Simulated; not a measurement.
# Calculated records

```yaml
crystal:
  lattice:
    - [-1.833, 1.833, 5.2135]
    - [1.833, -1.833, 5.2135]
    - [1.833, 1.833, -5.2135]
  atoms:
    - { symbol: Bi, position: [0.5, 0.5, 0.0] }
    - { symbol: Co, position: [0.25, 0.75, 0.5], spin: 2.0 }
    - { symbol: Co, position: [0.75, 0.25, 0.5], spin: 2.0 }
    - { symbol: C, position: [0.0, 0.0, 0.0] }
    - { symbol: B, position: [0.8602, 0.8602, 0.0] }
    - { symbol: B, position: [0.1398, 0.1398, 0.0] }
magnetization:
  spin_polarized: true
kpoints:
  mp_grid: { grid: [10, 10, 10] }
scf:
  occupations: { method: fermi_dirac, width: 0.05 }
hamiltonian:
  xc: pbesol
  pseudopotentials: { kind: paw, paw: { folder: soft_1 }, xc_functional: pbe }
relax:
  f_tol: 0.015
  max_steps: 70
  cell: {}
output:
  forces: true
  stress: true
# title: Co2BiB2C: relaxing a made-up structure
# method: DFT, PBEsol, plane-wave PAW, files of the set soft_1, scalar-relativistic, ferromagnetic start, cell and ions relaxed at zero pressure; PAW set soft_1
# program: unnamed code
# settings: cutoff 420 eV, 10×10×10 k-mesh, Fermi-Dirac occupations, smearing width 0.05 eV, collinear spin, PAW set soft 1, starting moments 0 2 2 0 0 0 μB
# cost: 1 run, 46 s in all on 4 threads of INTEL XEON PLATINUM 8581C at 2.30GHz (Emerald Rapids), shared host (the runs of this entry)
# notes: The program’s warnings: seeded moment not kept. Spin-orbit coupling is left out, which can matter for elements this heavy.
# space group, relaxed: I4/mmm
# conventional cell: a = 3.621, b = 3.621, c = 10.036 Å; α = 90.0°, β = 90.0°, γ = 90.0°
# volume per atom: 10.96 Å³ (guess 11.68)
# total moment: 0.00 μB in the cell of 6 atoms
```

[Logs are printed without paths, hosts, clocks, repeated set-up lines and the standing remarks that a program may print on its own settings, such as how far it seeks lower states.]

[Hosts, paths, dates, database ids (printed as entryN), source tags and the programs' standing remarks are cut or masked in the printed files.]
